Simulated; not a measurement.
# Screened interactions in RbPdCl3 (Pm-3m)

How strongly is the local Coulomb interaction screened in RbPdCl3 (Pm-3m)?

Main program and level: unnamed code; non-magnetic LDA, then constrained RPA, plane waves, PAW.

## (1) Starting point

Symmetry: Pm-3m, No. 221, cubic system. Conventional cell: a = 4.948 Å, b = 4.948 Å, c = 4.948 Å, α = 90.00°, β = 90.00°, γ = 90.00°. Nearest to Rb lie 12 Cl at 3.50 Å. Nearest to Pd lie 6 Cl at 2.47 Å. Nearest to Cl lie 2 Pd at 2.47 Å and 4 Rb at 3.50 Å. Farther neighbours and most contacts between anions are not listed.

The cell and positions are those that the Materials Project relaxed with its own functionals (PBE, PBE+U or r2SCAN), kept fixed. The default PAW set here is soft_2. Its files were made with PBE.

## (2) LDA bands and orbital weights

This step: DFT, LDA, plane waves, PAW.

input.yaml reads:

```yaml
crystal:
  lattice:
    - [-4.94767089, 0.0, 0.0]
    - [0.0, 0.0, -4.94767089]
    - [0.0, -4.94767089, 0.0]
  atoms:
    - { symbol: Rb, position: [0.0, 0.0, 0.0] }
    - { symbol: Pd, position: [0.5, 0.5, 0.5] }
    - { symbol: Cl, position: [0.0, 0.5, 0.5] }
    - { symbol: Cl, position: [0.5, 0.0, 0.5] }
    - { symbol: Cl, position: [0.5, 0.5, 0.0] }
kpoints:
  mp_grid: { grid: [8, 8, 8] }
  band_path:
    path:
      - [[0.0, 0.0, 0.0], [0.0, 0.5, 0.0], [0.5, 0.5, 0.0], [0.0, 0.0, 0.0], [0.5, 0.5, 0.5], [0.0, 0.5, 0.0]]
      - [[0.5, 0.5, 0.5], [0.5, 0.5, 0.0]]
    npoints: 10
hamiltonian:
  xc: lda
scf:
  occupations: { method: gaussian, width: 0.08 }
  n_extra_bands: 19
  max_iter: 150
output:
  eigenvalues: true
  forces: true
  stress: true
  fatbands: true
  write_density: true
  write_potential: true
  elf: true
  volumetric_format: npy
```

Command:

```sh
dft run input.yaml --threads 4 --pin off --max-ram 9216MiB --backend cpu --events-out ev --progress --plain --runs-dir out
```

Numbers of over 12 decimals in the logs are rounded to 6 here.

Output:

```text
scf.n_extra_bands = 19 over 24 filled bands (N_el = 48.0): the run solves 43 bands
Engine: dft, aarch64-unknown-linux-gnu
Pseudopotentials: kind: paw
Pseudopotential: Rb, paw, valence charge 9, recommended cutoff 420 eV (normal), Rb.paw
Pseudopotential: Pd, paw, valence charge 18, recommended cutoff 420 eV (normal), Pd.paw
Pseudopotential: Cl, paw, valence charge 7, recommended cutoff 420 eV (normal), Cl.paw
Functional definition: SPW92
  exchange = slater_x
  correlation = pw_c
Crystal: 5 atoms, lattice volume = 121.116 Å³
Basis set: ecut = 420 eV, 2373 PW (Γ)
Bands: 43, of which v1, the nominal top of the filled ones, is band 24 counted from 1 (23 counted from 0)
Symmetry: 48 space group operations
Space group: Pm-3m (ITA 221), of the structure as read, at distance tolerance 4.9e-5 Å
k-points: 35 of 512
Non-local potential: Rb, projectors of the file, l = 0: 3, l = 1: 2, l = 2: 2
Non-local potential: Pd, projectors of the file, l = 0: 2, l = 1: 2, l = 2: 2, l = 3: 1
Non-local potential: Cl, projectors of the file, l = 0: 2, l = 1: 2, l = 2: 2
PAW form: soft (Blöchl's): semilocal exchange-correlation on the pseudo side does not see the compensation charge
PAW frozen core: Rb, regenerated for the run's functional, and the local potential with it (the file was generated under x = pbe(κ = 0.804, μ = 0.219515), c = pbe(β = 0.066725))
PAW frozen core: Pd, regenerated for the run's functional, and the local potential with it (the file was generated under x = pbe(κ = 0.804, μ = 0.219515), c = pbe(β = 0.066725))
PAW frozen core: Cl, regenerated for the run's functional, and the local potential with it (the file was generated under x = pbe(κ = 0.804, μ = 0.219515), c = pbe(β = 0.066725))
PAW one-centre angular grid: Rb, 110 points (default); XC on 64 Gauss nodes
PAW one-centre angular grid: Pd, 590 points (default); XC on 64 Gauss nodes
PAW one-centre angular grid: Cl, 110 points (default); XC on 64 Gauss nodes
Initial density: superposition of atomic densities (neutral atoms: chi_scale 0, normalization atom), corrected by the library's trained network
Initial wavefunctions: pseudopotential atomic-orbital guess
Functional: x = slater, c = lda
SCF iter   1: F=—  HF=-13153.195901 eV  |F-HF|=—  |Δ(HF+E_count)|=         —  Δρ=7.37e-3  dr2=5.66e-2  ethr=1.77e-3  ⟨swp⟩=6.0  Hψ=6917  notcnv=0  defer=293
preconditioner: auto → Kerker (q_TF=auto, 2.338 Å⁻¹)  [metal: Δε(μ)=0.068 eV  Ē_g=14.667 eV  σ=0.080 eV  W_gap=0.42  n_scr=26 (ndim 8)  ℏωp=20.8 eV  f_vac=0.028  D(μ)=0.97/eV (n_scr^D=0)]
SCF iter   2: F=—  HF=-13153.183362 eV  |F-HF|=—  |Δ(HF+E_count)|=   1.25e-2  Δρ=3.78e-3  dr2=1.58e-2  ethr=1.18e-4  ⟨swp⟩=2.3  Hψ=2417  notcnv=0  defer=380
SCF iter   3: F=—  HF=-13153.179449 eV  |F-HF|=—  |Δ(HF+E_count)|=   3.91e-3  Δρ=1.61e-3  dr2=3.81e-3  ethr=3.30e-5  ⟨swp⟩=2.2  Hψ=1467  notcnv=0  defer=380
SCF iter   4: F=—  HF=-13153.178744 eV  |F-HF|=—  |Δ(HF+E_count)|=   7.05e-4  Δρ=4.35e-4  dr2=4.39e-4  ethr=7.94e-6  ⟨swp⟩=2.0  Hψ=1339  notcnv=0  defer=380
SCF iter   5: F=—  HF=-13153.178692 eV  |F-HF|=—  |Δ(HF+E_count)|=   5.15e-5  Δρ=1.38e-4  dr2=8.98e-5  ethr=9.14e-7  ⟨swp⟩=1.0  Hψ=1066  notcnv=0  defer=380
SCF iter   6: F=—  HF=-13153.178660 eV  |F-HF|=—  |Δ(HF+E_count)|=   3.20e-5  Δρ=6.71e-5  dr2=1.19e-5  ethr=1.87e-7  ⟨swp⟩=2.3  Hψ=1591  notcnv=0  defer=380
SCF iter   7: F=—  HF=-13153.178657 eV  |F-HF|=—  |Δ(HF+E_count)|=   3.35e-6  Δρ=1.93e-5  dr2=6.44e-7  ethr=2.49e-8  ⟨swp⟩=2.0  Hψ=1630  notcnv=0  defer=380
SCF iter   8: F=-13153.178657 eV  HF=-13153.178657 eV  |F-HF|=1.58e-9  |Δ(HF+E_count)|=   1.61e-8  Δρ=3.69e-6  dr2=2.41e-8  ethr=2.08e-10  ⟨swp⟩=16.3  Hψ=11874  notcnv=0
SCF 1 converged in 8 iterations: F = -13153.178657 eV  dr2 = 2.41e-8
  greatest PAW one-centre occupation: 0.998 electrons in one spin orbital (limit 2), on the Pd atom at site 1 (counted from 0), in its partial waves of l = 0
NSCF: frozen V_eff on 62 k-points
SCF converged after 8 iterations
Free energy (F): -13153.178657 eV
Harris-Foulkes:  -13153.178657 eV  (|F-HF|=1.58e-9)
Internal energy: -13153.175483 eV  (E = F + TS)
E sigma→0 (E₀):  -13153.177070 eV
Entropy (-TS):   -0.003174 eV (-0.635 meV/atom)
Fermi energy:    5.469092 eV
--- Per-component energies (eV) ---
  E_band       = -473.628458
  E_kinetic    = 1185.911609
  E_local      = -4656.125382  (includes V_loc(G=0)·N_el)
  E_nonlocal   = 492.717597
  E_hartree    = 1789.694647
  E_xc         = -612.381414
  E_vxc        = -709.335239  (∫ρ·V_xc dr)
  E_paw        = -8022.129060  (= ΣΔE_a)
  E_vpaw       = -366.183930  (= ΣTr[D̂ρ^β])
  E_aug_tail   = 0.000487  (compensation charges beyond the density's cutoff)
  E_ewald      = -3332.387435
  E_core_change = 1.523468  (= ΣΔE_core)
  E_smearing   = -0.003174  (= −TS)
  E_closure    = -0.000000  (closes the sum)
  Σ components = -13153.178657   (vs F -13153.178657, Δ=0.00e0)
--- Forces (eV/Å), atoms counted from 1 ---
  atom   1  Rb     0.00000000    -0.00000000    -0.00000000
  atom   2  Pd    -0.00000000     0.00000000    -0.00000000
  atom   3  Cl    -0.00000000    -0.00000000     0.00000000
  atom   4  Cl     0.00000000     0.00000000    -0.00000000
  atom   5  Cl    -0.00000000     0.00000000     0.00000000
  max |Σ_I F_I| component: 2.79e-29 eV/Å
--- Stress (GPa, compression-positive) ---
       -4.001007       0.000000       0.000000
        0.000000      -4.001007       0.000000
        0.000000       0.000000      -4.001007
  P = ⅓ Tr σ = -4.0010 GPa (-40.010 kbar)
--- Band table (eV; the first three rows and the last of 35) ---
  k-point 0: bands = [... 20 lower, 3.5164, 3.5164, 3.6008, 3.6008, 3.6008, 8.7004, 9.6602, 10.6962, ... 15 higher]
  k-point 1: bands = [... 20 lower, 3.4137, 3.5169, 3.7801, 3.7801, 4.1727, 8.9948, 9.8716, 10.8413, ... 15 higher]
  k-point 2: bands = [... 20 lower, 3.4148, 3.5180, 4.1370, 4.1370, 4.7042, 9.8323, 10.4432, 11.2451, ... 15 higher]
  k-point 34: bands = [... 20 lower, 4.5883, 4.5883, 4.5883, 7.3622, 7.3622, 10.9820, 11.0907, 11.0907, ... 15 higher]
```

The job ended after 5.6 s (4 threads of Arm Neoverse V2, shared host; peak memory 0.51 GiB).

Reading the cycles: dr2 is the Hartree energy of the density residual (eV), the measure of convergence; HF is the Harris–Foulkes estimate of the energy, which meets the free energy F at convergence.

This step gave:

| Item | Value |
| --- | --- |
| pressure | -4.001 GPa |

The electronic bands at the labelled points (eV, zero at the Fermi level):

```
    point  band 21  band 22  band 23  band 24  band 25  band 26  band 27  band 28
        Γ    -1.95    -1.95    -1.87    -1.87    -1.87     3.23     4.19     5.23
  halfway    -2.05    -1.95    -1.33    -1.33    -0.76     4.36     4.97     5.78
        X    -2.09    -1.95    -0.96    -0.96    -0.35     6.07     6.23     6.67
  halfway    -1.38    -1.38    -1.02    -0.99     0.81     6.64     6.64     7.02
        M    -1.31    -1.01    -1.01    -0.99     1.89     7.36     7.43     7.43
  halfway    -1.47    -1.37    -1.34    -1.30     0.19     5.06     5.57     6.32
        Γ    -1.95    -1.95    -1.87    -1.87    -1.87     3.23     4.19     5.23
  halfway    -1.40    -1.27    -1.27     0.15     0.15     5.43     5.82     6.64
        R    -0.88    -0.88    -0.88     1.89     1.89     5.51     5.62     5.62
  halfway    -1.29    -1.03    -0.97     0.09     1.03     6.27     6.40     7.17
        X    -2.09    -1.95    -0.96    -0.96    -0.35     6.07     6.23     6.67
jump to R    -0.88    -0.88    -0.88     1.89     1.89     5.51     5.62     5.62
  halfway    -0.98    -0.98    -0.94     0.43     1.89     6.19     6.36     6.36
        M    -1.31    -1.01    -1.01    -0.99     1.89     7.36     7.43     7.43
```

Of the projections kept (Pd 4d, Cl 3p), the largest for each band there; the rest of the weight can lie on other orbitals:

```
point     band 21     band 22     band 23     band 24     band 25     band 26     band 27     band 28
    Γ  Pd 4d 0.91  Pd 4d 0.91  Cl 3p 0.99  Cl 3p 0.99  Cl 3p 0.99           -           -  Pd 4d 0.01
    X  Cl 3p 0.99  Pd 4d 0.91  Pd 4d 0.51  Pd 4d 0.51  Pd 4d 0.58  Cl 3p 0.09  Cl 3p 0.05  Cl 3p 0.03
    M  Pd 4d 0.76  Pd 4d 0.54  Pd 4d 0.54  Pd 4d 0.68  Cl 3p 0.54  Cl 3p 0.05           -           -
    Γ  Pd 4d 0.91  Pd 4d 0.91  Cl 3p 0.99  Cl 3p 0.99  Cl 3p 0.99           -           -  Pd 4d 0.01
    R  Pd 4d 0.63  Pd 4d 0.63  Pd 4d 0.63  Cl 3p 0.54  Cl 3p 0.54           -           -           -
    X  Cl 3p 0.99  Pd 4d 0.91  Pd 4d 0.51  Pd 4d 0.51  Pd 4d 0.58  Cl 3p 0.09  Cl 3p 0.05  Cl 3p 0.03
```

Electrostatic potential energy in the ac plane at fractional y = 0.500, with atoms of Pd and Cl within 0.2 Å of it. With pseudopotentials it is smooth inside the atoms' cores, unlike the true potential.

Ten even steps from '0' (-52 eV) to '9' (11 eV), each cell a mean:
```
99998410279999
99999744589999
99999988899999
99999988899999
67999755689987
13798410268852
01687200058840
02687300158841
46898632479974
89999877899998
99999988999999
99999866799999
99999621379999
99998400169999
```
Columns run along a (4.9 Å; values clipped at the 3rd and 97th percentile), rows up along c (4.9 Å). Atoms in or near the plane, at fractional coordinates: Pd at (0.50, 0.50), Cl at (0.00, 0.50), Cl at (0.50, 0.00).

ELF in the ac plane at fractional y = 0.500, with atoms of Pd and Cl within 0.2 Å of it. It is the smooth field of the valence electrons, not physical close to the nuclei.

Ten even steps from '0' (0.01) to '9' (0.89), each cell a mean:
```
00169976898400
00037888985100
42002566641014
87311122210158
99721333321489
89842555532698
47842443532686
68842554532687
99731454531589
98511122211279
74101344421036
21015788873001
00148987997200
00279964898400
```
Columns run along a (4.9 Å), rows up along c (4.9 Å). Atoms in or near the plane, at fractional coordinates: Pd at (0.50, 0.50), Cl at (0.00, 0.50), Cl at (0.50, 0.00).

[end of part 1 of 2]

[Paths, hosts, dates, memory and timing lines, banners, echoed tables and standing remarks are left out of the program output.]

[Logs are printed without paths, hosts, clocks, repeated set-up lines and the standing remarks that a program may print on its own settings, such as how far it seeks lower states.]

[Runs of the session that timed out or met a known fault of the program may be left out.]

[Hosts, paths, dates, database ids (printed as entryN), source tags and the programs' standing remarks are cut or masked in the printed files.]
